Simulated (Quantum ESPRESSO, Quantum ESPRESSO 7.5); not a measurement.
## WSi2N4, 1 layer against a metal electrode, stepped through the charge of the slab

Wanted: a table for WSi2N4, 1 layer against a metal electrode against the charge of the slab, and what can be fitted to it.

Main program and level: Quantum ESPRESSO 7.5; plane-wave DFT, PBE, GBRV ultrasoft pseudopotentials (geometry by pw.x at PBE-D3(BJ), GBRV ultrasoft).

## 1. Starting point

The cell holds 7 atoms: 4 N, 2 Si and 1 W. Cell: a = 2.920 Å, b = 2.920 Å, c = 23.101 Å, α = 90.0°, β = 90.0°, γ = 120.0°. It derives from WSi2N4. Vacuum lies along c.

Coordinates:

```cif
data_structure
_symmetry_space_group_name_H-M 'P 1'
_symmetry_Int_Tables_number 1
_cell_length_a 2.9200
_cell_length_b 2.9200
_cell_length_c 23.1010
_cell_angle_alpha 90.000
_cell_angle_beta 90.000
_cell_angle_gamma 120.000
_cell_volume 170.58
loop_
_atom_site_label
_atom_site_type_symbol
_atom_site_fract_x
_atom_site_fract_y
_atom_site_fract_z
_atom_site_occupancy
N1 N 0.00000 0.00000 0.34631 1
Si2 Si 0.33333 0.66667 0.36663 1
N3 N 0.33333 0.66667 0.44238 1
W4 W 0.00000 0.00000 0.50000 1
N5 N 0.33333 0.66667 0.55762 1
Si6 Si 0.33333 0.66667 0.63337 1
N7 N 0.00000 0.00000 0.65369 1
```

Set-up: The slab is relaxed neutral under PBE-D3(BJ), then held. ESM with bc3: vacuum below and a metal electrode about 6 Å above the top atoms. Fermi-Dirac smearing of 0.004 Ry and a dense mesh. Charges are set per cell from the starting area.

Members 2, 3, 4.5, 6, 7 and 8 took the same steps and show in the table alone.

## 2. Variable-cell relaxation of the reference

What the set-up leaves free in this member is relaxed.

The input, ref.relax.in:

```
&control
  prefix = 'ref.relax'
  outdir = './out'
  pseudo_dir = './pseudo'
  nstep = 80
  forc_conv_thr = 0.0004
  calculation = 'vc-relax'
  etot_conv_thr = 1e-06
/
&system
  ibrav = 0
  nat = 7
  ntyp = 3
  ecutwfc = 50
  ecutrho = 250
  vdw_corr = 'grimme-d3'
  dftd3_version = 4
  occupations = 'smearing'
  smearing = 'fd'
  degauss = 0.004
/
&electrons
  conv_thr = 1e-09
  mixing_beta = 0.4
  electron_maxstep = 120
  mixing_mode = 'plain'
/
&ions
/
&cell
  cell_dofree = '2Dxy'
  press_conv_thr = 0.3
/
ATOMIC_SPECIES
  N   14.0070  n_pbe_v1.2.uspp.F.UPF
  Si  28.0850  si_pbe_v1.uspp.F.UPF
  W   183.8400  w_pbe_v1.2.uspp.F.UPF
CELL_PARAMETERS angstrom
  2.92000000000000 0.00000000000000 0.00000000000000
  -1.46000000000000 2.52879417905056 0.00000000000000
  0.00000000000000 0.00000000000000 23.10102208348185
ATOMIC_POSITIONS crystal
  N   0.000000000000 0.000000000000 0.346305023695
  Si  0.333333333300 0.666666666700 0.366625868355
  N   0.333333333300 0.666666666700 0.442380092288
  W   0.000000000000 0.000000000000 0.500000000000
  N   0.333333333300 0.666666666700 0.557619907712
  Si  0.333333333300 0.666666666700 0.633374131645
  N   0.000000000000 0.000000000000 0.653694976305
K_POINTS automatic
  12 12 1 0 0 0
```

On the command line:

```bash
$ OMP_NUM_THREADS=1 mpirun -n 4 pw.x -nk 4 -in ref.relax.in > ref.relax.out
```

The log of the run:

```text
Program PWSCF v.7.5 starts
[citation notice left out]

     Parallel version (MPI & OpenMP), running on       4 processor cores
     Number of MPI processes:                 4
     Threads/MPI process:                     1

     MPI processes distributed on     1 nodes
[...]
Current dimensions of program PWSCF are:
     Max number of different atomic species (ntypx) = 10
     Max number of k-points (npk) =  40000
     Max angular momentum in pseudopotentials (lmaxx) =  4
     Message from routine setup:
     using ibrav=0 with symmetry is DISCOURAGED, use correct ibrav instead

     K-points division:     npool     =       4
     Subspace diagonalization in iterative solution of the eigenvalue problem:
     a serial algorithm will be used

     G-vector sticks info
     --------------------
     sticks:   dense  smooth     PW     G-vecs:    dense   smooth      PW
     Sum         517     421    121                76707    55073    9241

     Using Slab Decomposition

     bravais-lattice index     =            0
     lattice parameter (alat)  =       5.5180  a.u.
     unit-cell volume          =    1151.1294 (a.u.)^3
     number of atoms/cell      =            7
     number of atomic types    =            3
     number of electrons       =        42.00
     number of Kohn-Sham states=           25
     kinetic-energy cutoff     =      50.0000  Ry
     charge density cutoff     =     250.0000  Ry
     scf convergence threshold =      1.0E-09
     mixing beta               =       0.4000
     number of iterations used =            8  plain     mixing
     energy convergence thresh.=      1.0E-06
     force convergence thresh. =      4.0E-04
     press convergence thresh. =      3.0E-01
     Exchange-correlation= SLA  PW   PBE  PBE
                           (   1   4   3   4   0   0   0)
     nstep                     =           80

     celldm(1)=   5.518000  celldm(2)=   0.000000  celldm(3)=   0.000000
     celldm(4)=   0.000000  celldm(5)=   0.000000  celldm(6)=   0.000000

     crystal axes: (cart. coord. in units of alat)
               a(1) = (   1.000000   0.000000   0.000000 )
               a(2) = (  -0.500000   0.866025   0.000000 )
               a(3) = (   0.000000   0.000000   7.911309 )

     reciprocal axes: (cart. coord. in units 2 pi/alat)
               b(1) = (  1.000000  0.577350 -0.000000 )
               b(2) = (  0.000000  1.154701  0.000000 )
               b(3) = (  0.000000 -0.000000  0.126401 )

     PseudoPot. # 1 for N  read from file:
     ./pseudo/n_pbe_v1.2.uspp.F.UPF
     Pseudo is Ultrasoft + core correction, Zval =  5.0
     Generated by new atomic code, or converted to UPF format
     Using radial grid of  729 points,  4 beta functions with:
                l(1) =   0
                l(2) =   0
                l(3) =   1
                l(4) =   1
     Q(r) pseudized with  8 coefficients,  rinner =    0.900   0.900   0.900

     PseudoPot. # 2 for Si read from file:
     ./pseudo/si_pbe_v1.uspp.F.UPF
     Pseudo is Ultrasoft + core correction, Zval =  4.0
     Generated by new atomic code, or converted to UPF format
     Using radial grid of  899 points,  6 beta functions with:
                l(1) =   0
                l(2) =   0
                l(3) =   1
                l(4) =   1
                l(5) =   2
                l(6) =   2
     Q(r) pseudized with  8 coefficients,  rinner =    0.900   0.900   0.900
                                                       0.900   0.900

     PseudoPot. # 3 for W  read from file:
     ./pseudo/w_pbe_v1.2.uspp.F.UPF
     Pseudo is Ultrasoft + core correction, Zval = 14.0
     Generated by new atomic code, or converted to UPF format
     Using radial grid of  923 points,  8 beta functions with:
                l(1) =   0
                l(2) =   0
                l(3) =   0
                l(4) =   1
                l(5) =   1
                l(6) =   2
                l(7) =   2
                l(8) =   3
     Q(r) pseudized with  6 coefficients,  rinner =    1.350   1.350   1.350
                                                       1.350   1.350   1.350
                                                       1.350

     atomic species   valence    mass     pseudopotential
     N                 5.00    14.00700     N ( 1.00)
     Si                4.00    28.08500     Si( 1.00)
     W                14.00   183.84000     W ( 1.00)

     12 Sym. Ops. (no inversion) found

   Cartesian axes

     site n.     atom                  positions (alat units)
         1        N      tau(   1) = (   0.0000000   0.0000000   2.7397260  )
         2        Si     tau(   2) = (  -0.0000000   0.5773503   2.9004905  )
         3        N      tau(   3) = (  -0.0000000   0.5773503   3.4998056  )
         4        W      tau(   4) = (   0.0000000   0.0000000   3.9556545  )
         5        N      tau(   5) = (  -0.0000000   0.5773503   4.4115034  )
         6        Si     tau(   6) = (  -0.0000000   0.5773503   5.0108184  )
         7        N      tau(   7) = (   0.0000000   0.0000000   5.1715829  )

     --------------------------------------------
     DFT-D3 Dispersion Correction (3-body terms):
     --------------------------------------------
       Reference C6 values for interpolation:

         atom   Coordination number   C6
         N          0.000            50.54
         N          0.994            44.25
         N          2.014            39.35
         N          2.990            31.16
         Si         0.000           635.71
         Si         0.951           540.53
         Si         1.944           466.25
         Si         2.941           443.01
         Si         3.868           299.55
         W          0.000          1628.72
         W          1.929          1086.81
         W         10.915           796.19

       Values used:

         atom   Coordination number  R0_AB[au]  C6      C8
         N          3.071            2.478     31.25    689.46
         Si         6.227            3.583    299.55  21425.58
         N          4.017            2.478     31.16    687.49
         W         11.823            3.766    796.19 128250.55
         N          4.017            2.478     31.16    687.49
         Si         6.227            3.583    299.55  21425.58
         N          3.071            2.478     31.25    689.46

         Molecular C6 ( Ry / a.u.^6 ) =      7143.60

     number of k points=    19  Fermi-Dirac smearing, width (Ry)=  0.0040
                       cart. coord. in units 2pi/alat
        k(    1) = (   0.0000000   0.0000000   0.0000000), wk =   0.0138889
[...]
ewald contribution        =    1156.16850592 Ry
     DFT-D3 Dispersion         =      -0.12779888 Ry

     convergence has been achieved in  11 iterations

     negative rho (up, down):  6.810E-02 0.000E+00

     Forces acting on atoms (cartesian axes, Ry/au):

     atom    1 type  1   force =     0.00000000    0.00000000    0.01037404
     atom    2 type  2   force =     0.00000000    0.00000000    0.00059793
     atom    3 type  1   force =    -0.00000000   -0.00000000   -0.00033450
     atom    4 type  3   force =     0.00000000    0.00000000    0.00000000
     atom    5 type  1   force =    -0.00000000   -0.00000000    0.00033450
     atom    6 type  2   force =     0.00000000    0.00000000   -0.00059793
     atom    7 type  1   force =    -0.00000000   -0.00000000   -0.01037404

     Total force =     0.014703     Total SCF correction =     0.000025

     Computing stress (Cartesian axis) and pressure

     negative rho (up, down):  6.810E-02 0.000E+00
          total   stress  (Ry/bohr**3)                   (kbar)     P=       -7.25
  -0.00000503   0.00000000  -0.00000000           -0.74        0.00       -0.00
  -0.00000000  -0.00000503  -0.00000000           -0.00       -0.74       -0.00
   0.00000000  -0.00000000  -0.00013786            0.00       -0.00      -20.28

     Energy error            =      2.8E-03 Ry
     Gradient error          =      1.0E-02 Ry/Bohr
     Cell gradient error     =      7.4E-01 kbar

     number of scf cycles    =   3
     number of bfgs steps    =   2

     enthalpy           old  =    -259.4931996004 Ry
     enthalpy           new  =    -259.4960185330 Ry

     CASE: enthalpy          _new < enthalpy          _old

     new trust radius        =       0.0097641998 bohr
     new conv_thr            =       0.0000000003 Ry

     new unit-cell volume =   1126.48634 a.u.^3 (   166.92805 Ang^3 )
     density =      2.94488 g/cm^3

CELL_PARAMETERS (angstrom)
   2.888575677  -0.000000000   0.000000000
  -1.444287838   2.501579917   0.000000000
   0.000000000   0.000000000  23.101022083

ATOMIC_POSITIONS (crystal)
N                0.0000000000        0.0000000000        0.3454227658
Si               0.3333333333        0.6666666667        0.3684910176
N                0.3333333333        0.6666666667        0.4447346338
W                0.0000000000        0.0000000000        0.5000000000
N                0.3333333333        0.6666666667        0.5552653662
Si               0.3333333333        0.6666666667        0.6315089824
N               -0.0000000000       -0.0000000000        0.6545772342

[...]
NEW-OLD atomic charge density approx. for the potential
     New effective cutoffs (rho, wfc):  255.40   51.07

     Check: negative core charge=   -0.000001

     negative rho (up, down):  6.810E-02 0.000E+00

     total cpu time spent up to now is       47.1 secs

     per-process dynamical memory:   109.9 Mb

[...]
!    total energy              =    -259.49619259 Ry
[...]
Total force =     0.011095     Total SCF correction =     0.000018
[...]
number of bfgs steps    =   3
[...]
new trust radius        =       0.0107406198 bohr
[...]
!    total energy              =    -259.49635372 Ry
[...]
Total force =     0.008799     Total SCF correction =     0.000011
[...]
number of bfgs steps    =   4
[...]
new trust radius        =       0.0161109297 bohr
[...]
!    total energy              =    -259.49654511 Ry
[...]
Total force =     0.006218     Total SCF correction =     0.000021
[...]
number of bfgs steps    =   5
[...]
new trust radius        =       0.0241663946 bohr
[...]
!    total energy              =    -259.49670878 Ry
[...]
Total force =     0.003566     Total SCF correction =     0.000026
[...]
number of bfgs steps    =   6
[...]
new trust radius        =       0.0085337432 bohr
[...]
!    total energy              =    -259.49673632 Ry
[...]
Total force =     0.002044     Total SCF correction =     0.000003
[...]
number of bfgs steps    =   7
[...]
new trust radius        =       0.0017229504 bohr
[...]
Self-consistent Calculation

     iteration #  1     ecut=    50.00 Ry     beta= 0.40
     Davidson diagonalization with overlap
     ethr =  1.00E-06,  avg # of iterations =  2.0

     Threshold (ethr) on eigenvalues was too large:
     Diagonalizing with lowered threshold

     Davidson diagonalization with overlap
     ethr =  3.39E-09,  avg # of iterations =  4.0

     negative rho (up, down):  6.807E-02 0.000E+00

     total cpu time spent up to now is      106.8 secs

     total energy              =    -259.49674153 Ry
     estimated scf accuracy    <       0.00000119 Ry

[...]
iteration #  7     ecut=    50.00 Ry     beta= 0.40
[...]
negative rho (up, down):  6.807E-02 0.000E+00

[...]
End of self-consistent calculation

          k = 0.0000 0.0000 0.0000 (  6879 PWs)   bands (ev):

   -71.8708 -36.1495 -35.7772 -35.7772 -16.6769 -16.5412 -14.3363 -12.6630
    -6.9254  -3.8988  -1.8670  -1.8670  -1.8393  -1.6113  -1.6113  -1.4664
    -1.4664  -0.2286  -0.1533  -0.1533   2.2937   5.4067   5.4067   6.0685
     6.0685

          k = 0.0000 0.0972 0.0000 (  6883 PWs)   bands (ev):

   -71.8666 -36.1380 -35.8396 -35.7908 -16.5589 -16.4302 -14.2191 -12.6503
    -6.7896  -3.9273  -2.3514  -2.1619  -1.8731  -1.8600  -1.7370  -1.6466
    -1.4443  -0.4547  -0.3031   0.0101   2.2098   5.1922   5.4062   5.8614
     6.2783

          k = 0.0000 0.1943 0.0000 (  6843 PWs)   bands (ev):

   -71.8550 -36.1064 -36.0072 -35.8278 -16.2149 -16.1054 -13.9004 -12.6206
    -6.4516  -4.0574  -3.4213  -3.3357  -2.6032  -2.0630  -2.0565  -1.3866
    -1.1419  -0.7389  -0.6709  -0.0508   1.8139   5.1081   5.4369   5.8313
     6.7899

          k = 0.0000 0.2915 0.0000 (  6867 PWs)   bands (ev):

   -71.8391 -36.2300 -36.0630 -35.8779 -15.6768 -15.5945 -13.4725 -12.5978
    -6.2208  -4.9807  -4.5951  -3.9403  -3.2222  -2.4469  -2.4006  -1.1030
    -1.0995  -1.0813  -0.6415  -0.2180   1.3096   5.1613   5.5919   5.9105
     7.2803

          k = 0.0000 0.3886 0.0000 (  6895 PWs)   bands (ev):

   -71.8233 -36.4458 -36.0192 -35.9275 -15.0105 -14.9591 -13.0722 -12.6173
    -6.7803  -6.3011  -5.0646  -4.0530  -3.6106  -2.7960  -2.7165  -1.4955
    -1.4793  -0.8250  -0.2872  -0.1637   1.1058   5.1226   5.6608   5.9550
     6.7517

          k = 0.0000 0.4858 0.0000 (  6882 PWs)   bands (ev):

   -71.8116 -36.5998 -35.9869 -35.9635 -14.3602 -14.3347 -12.8468 -12.7098
    -7.6295  -7.3009  -5.0519  -4.1136  -3.9388  -3.0309  -2.9317  -1.7823
    -1.7288  -0.5121  -0.2817   0.1480   1.1440   4.8922   5.2360   6.4336
     6.7032

[...]
the Fermi energy is     3.4531 ev

!    total energy              =    -259.49674164 Ry
     estimated scf accuracy    <          5.3E-12 Ry
     smearing contrib. (-TS)   =      -0.00000000 Ry
     internal energy E=F+TS    =    -259.49674164 Ry

     The total energy is F=E-TS. E is the sum of the following terms:
     one-electron contribution =   -2721.63966527 Ry
     hartree contribution      =    1369.59873187 Ry
     xc contribution           =     -72.09922513 Ry
     ewald contribution        =    1164.77162282 Ry
     DFT-D3 Dispersion         =      -0.12820593 Ry

     convergence has been achieved in   7 iterations

     negative rho (up, down):  6.807E-02 0.000E+00

     Forces acting on atoms (cartesian axes, Ry/au):

     atom    1 type  1   force =     0.00000000    0.00000000   -0.00042780
     atom    2 type  2   forc
```

Wall time 2.4 min (4 MPI ranks of Intel Xeon 6975P-C (Granite Rapids), shared host); peak memory 1 GiB.

Relaxation path:

```tsv
step	energy less that of the first step (eV)	largest force (eV/Å)	volume (Å³)
1	0.0000	1.7956	170.58
2	-0.1433	0.8503	168.52
3	-0.1816	0.2667	166.97
4	-0.1840	0.1850	166.93
5	-0.1862	0.1271	166.90
6	-0.1888	0.0848	166.93
7	-0.1910	0.0478	167.10
8	-0.1914	0.0236	167.25
9	-0.1915	0.0110	167.34
10	-0.1915	0.0012	167.37
11	-0.1892	0.0010	167.37
```

```tsv
cell as run	before	after	change
a (Å)	2.920	2.892	-0.9 %
b (Å)	2.920	2.892	-0.9 %
```

The atoms that moved most (Å, along periodic axes as changes of fractional coordinates times the final cell, across vacuum about the mean position):

```tsv
atom	dx	dy	dz	length
N5	0.000	0.000	-0.064	0.064
N3	0.000	0.000	0.064	0.064
Si6	0.000	0.000	-0.062	0.062
Si2	0.000	0.000	0.062	0.062
N1	0.000	0.000	0.011	0.011
N7	0.000	0.000	-0.011	0.011
```

 The last row is no step: it is a fresh SCF in the final cell with a new plane-wave basis, +2 meV from the row before.

This step gave:

```
free energy  : -3530.6307 eV
Fermi energy : 3.530 eV
```

(Continued in part 2 of 3.)

[Logs are printed without paths, hosts, clocks, repeated set-up lines and the standing remarks that a program may print on its own settings, such as how far it seeks lower states.]

[Hosts, paths, dates, database ids (printed as entryN), source tags and the programs' standing remarks are cut or masked in the printed files.]

[Maps of the electrostatic potential energy from the unnamed code leave out the sawtooth potential of an applied field or a dipole correction, so their vacuum need not be flat; planar profiles and work functions include it.]
